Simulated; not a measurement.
# I(V) of Rh(100) / 5.25 Å vacuum / Rh(100), part 2 of 2

How does Rh(100) / 5.25 Å vacuum / Rh(100) conduct as the bias rises, and where does the voltage fall?

unnamed code; plane-wave DFT, PBE, PAW files; density and current solved under bias between two reservoirs (Landauer), atoms on ideal sites; PAW set soft_1.

So far: Starting point; Current against voltage.

## 2. Current against voltage (continued)

Electrostatic potential energy in the ca plane at fractional y = 0.000, with atoms of Rh within 0.2 Å of it. With pseudopotentials it is smooth inside the atoms' cores, unlike the true potential.

Ten even steps from '0' (-58 eV) to '9' (21 eV), each cell a mean:
```
04899997300269999851004899997200279999999999
36899998532589999974237999998532589999999999
78999999877899999987778999999877899999999999
99999999999999999999999999999999999999999999
89999999988899999998889999999988999999999999
57999998744689999985458999998744689999999999
15899997410379999862015899997311379999999999
03899997200169999840004899997200169999999999
```
Columns run along c (16.0 Å, from fractional 0.72 to 0.97 of the cell; values clipped at the 3rd and 97th percentile), rows up along a (2.7 Å). Atoms in or near the plane, at fractional coordinates: Rh at (0.77, 0.00), Rh at (0.83, 0.00), Rh at (0.89, 0.00).

Valence density in the ca plane at fractional y = 0.000, with atoms of Rh within 0.2 Å of it. It is the smooth field of the valence electrons, not physical close to the nuclei.

Ten even steps from '0' (0 e/Å³) to '9' (13 e/Å³), each cell a mean:
```
62000000377300000015861000000377300000000000
20000000133100000002320000000133100000000000
00000000000000000000000000000000000000000000
00000000000000000000000000000000000000000000
00000000000000000000000000000000000000000000
10000000011000000001210000000011000000000000
41000000256200000014641000000255200000000000
72000000489410000026972000000499400000000000
```
Columns run along c (16.0 Å, from fractional 0.72 to 0.97 of the cell), rows up along a (2.7 Å). Atoms in or near the plane, at fractional coordinates: Rh at (0.77, 0.00), Rh at (0.83, 0.00), Rh at (0.89, 0.00).

The biased cycles converged, and the potential of a lead differs from one period to the next by at most 29 meV, within some hundredths of an eV as wanted.

By hand: at 2 V the transmission averages 0.0532 per spin between −V/2 and V/2, so I ≈ G0 T V = 7.748×10⁻⁵ S × 0.0532 × 2 V = 8.2e-6 A, against 8.3e-6 A from the program's sum.

## 3. Slope of the curve

This step: plane-wave DFT, PBE, PAW files; density and current solved under bias between two reservoirs (Landauer), differences of the sweep; PAW set soft_1.

Table of dI/dV by differences by bias:

```tsv
bias (V)	dI/dV by differences (G0 a cell)
0.150	0.0711
0.450	0.0685
0.800	0.0577
1.250	0.0488
1.750	0.0364
```

## 4. The same junction, with changed settings

The same run once more with an input made wrong on purpose.

This step: plane-wave DFT, PBE-sol, PAW files; density and current solved under bias between two reservoirs (Landauer), atoms on ideal sites; changed: hamiltonian.xc = "PBE-sol".

File input.yaml:

```yaml
crystal:
  lattice:
    - [2.6891977995, 0.0, 0.0]
    - [0.0, 2.6891977995, 0.0]
    - [0.0, 0.0, 64.8872]
  atoms:
    - { symbol: Rh, position: [0.0, 0.0, 0.1078795202] }
    - { symbol: Rh, position: [0.5, 0.5, 0.1371849918] }
    - { symbol: Rh, position: [0.0, 0.0, 0.1664904635] }
    - { symbol: Rh, position: [0.5, 0.5, 0.1957959351] }
    - { symbol: Rh, position: [0.0, 0.0, 0.2251014067] }
    - { symbol: Rh, position: [0.5, 0.5, 0.2544068784] }
    - { symbol: Rh, position: [0.0, 0.0, 0.28371235] }
    - { symbol: Rh, position: [0.5, 0.5, 0.3130178217] }
    - { symbol: Rh, position: [0.0, 0.0, 0.3423232933] }
    - { symbol: Rh, position: [0.5, 0.5, 0.371628765] }
    - { symbol: Rh, position: [0.0, 0.0, 0.4009342366] }
    - { symbol: Rh, position: [0.5, 0.5, 0.4302397083] }
    - { symbol: Rh, position: [0.0, 0.0, 0.4595451799] }
    - { symbol: Rh, position: [0.0, 0.0, 0.5404548201] }
    - { symbol: Rh, position: [0.5, 0.5, 0.5697602917] }
    - { symbol: Rh, position: [0.0, 0.0, 0.5990657634] }
    - { symbol: Rh, position: [0.5, 0.5, 0.628371235] }
    - { symbol: Rh, position: [0.0, 0.0, 0.6576767067] }
    - { symbol: Rh, position: [0.5, 0.5, 0.6869821783] }
    - { symbol: Rh, position: [0.0, 0.0, 0.71628765] }
    - { symbol: Rh, position: [0.5, 0.5, 0.7455931216] }
    - { symbol: Rh, position: [0.0, 0.0, 0.7748985933] }
    - { symbol: Rh, position: [0.5, 0.5, 0.8042040649] }
    - { symbol: Rh, position: [0.0, 0.0, 0.8335095365] }
    - { symbol: Rh, position: [0.5, 0.5, 0.8628150082] }
    - { symbol: Rh, position: [0.0, 0.0, 0.8921204798] }
kpoints:
  mp_grid: { grid: [7, 7, 1] }
hamiltonian:
  xc: PBE-sol
  pseudopotentials: { kind: paw, paw: { folder: soft_1 }, xc_functional: pbe }
scf:
  occupations: { method: fermi_dirac, width: 0.1 }
  max_iter: 80
output:
  current_voltage:
    leads: [[5, 7], [18, 20]]
    bias: [0.3, 0.6, 1.0, 1.5, 2.0]
    kmesh: [16, 16]
    de: 0.036
    electrode_ends: [12, 13]
  write_potential: true
  write_density: true
  volumetric_format: npy
```

The run is started by

```bash
dft run input.yaml --threads 4 --pin off --max-ram 15360MiB --backend cpu --events-out ev --progress --plain --runs-dir out
```

Numbers of over 12 decimals in the logs are rounded to 6 here.

The log of the run:

```text
Error: YAML parse error: error: line 36 column 7: hamiltonian.xc: unknown variant `PBE-sol`, expected one of `lda`, `lda-pw`, `pw92`, `pbe`, `pbesol`, `rpbe`, `revpbe`, `blyp`, `pbe0`, `revpbe0`, `b3lyp`, `b3lyp5`, `hse06`, `wpbeh`, `hiss`, `lc_wpbe`, `cam_b3lyp`, `hf`, `r2scan`, `r2scanh`, `r2scan0`, `r2scan50`
  --> <input>:36:7
   |
34 |   mp_grid: { grid: [7, 7, 1] }
35 | hamiltonian:
36 |   xc: PBE-sol
   |       ^ hamiltonian.xc: unknown variant `PBE-sol`, expected one of `lda`, `lda-pw`, `pw92`, `pbe`, `pbesol`, `rpbe`, `revpbe`, `blyp`, `pbe0`, `revpbe0`, `b3lyp`, `b3lyp5`, `hse06`, `wpbeh`, `hiss`, `lc_wpbe`, `cam_b3lyp`, `hf`, `r2scan`, `r2scanh`, `r2scan0`, `r2scan50`
37 |   pseudopotentials: { kind: paw, paw: { folder: soft_1 }, xc_functiona…
38 | scf:
   |
```

The job ended after 0.02 s (4 threads of Arm Neoverse V1, shared host; peak memory 0.021 GiB).

The program refused the input before any cycle.

The program's message: “Error: YAML parse error: error: line 36 column 7: hamiltonian.xc: unknown variant `PBE-sol`, expected one of `lda`, `lda-pw`, `pw92`, `pbe`, `pbesol`, `rpbe`, `revpbe`, `blyp`, `pbe0`, `revpbe0`, `b3l …”

The change that led to it: hamiltonian.xc = "PBE-sol".

## 5. What came out

```
conductance at 0 V       : 7.9e13 S/m²
current density at 0.3 V : 2.29e13 A/m²
current density at 0.6 V : 4.49e13 A/m²
current density at 1 V   : 6.96e13 A/m²
current density at 1.5 V : 9.57e13 A/m²
current density at 2 V   : 1.15e14 A/m²
voltage drop at 2 V      : 1.95 V
```

**Reading.** The junction passes 1.2e14 A/m² at 2 V and has a conductance of 7.9e13 S/m² at 0 V. With 0.073 G0 per surface cell the junction lies between tunnelling and contact. 97.7 % of the bias falls between the cuts in the two leads at 2 V, the rest at the reservoirs. I/V changes by a factor of 0.76 from 0.3 to 2 V: the curve is sublinear. It stays within a tenth of its first value up to 1 V. At such a bias the atoms are still frozen at their places and the functional is that of the ground state; both are approximations. On every other k-point the current differs by up to 4.8 % (at 1 V), a sign, though no proof, that the mesh serves.

[Logs are printed without paths, hosts, clocks, repeated set-up lines and the standing remarks that a program may print on its own settings, such as how far it seeks lower states.]

[Hosts, paths, dates, database ids (printed as entryN), source tags and the programs' standing remarks are cut or masked in the printed files.]
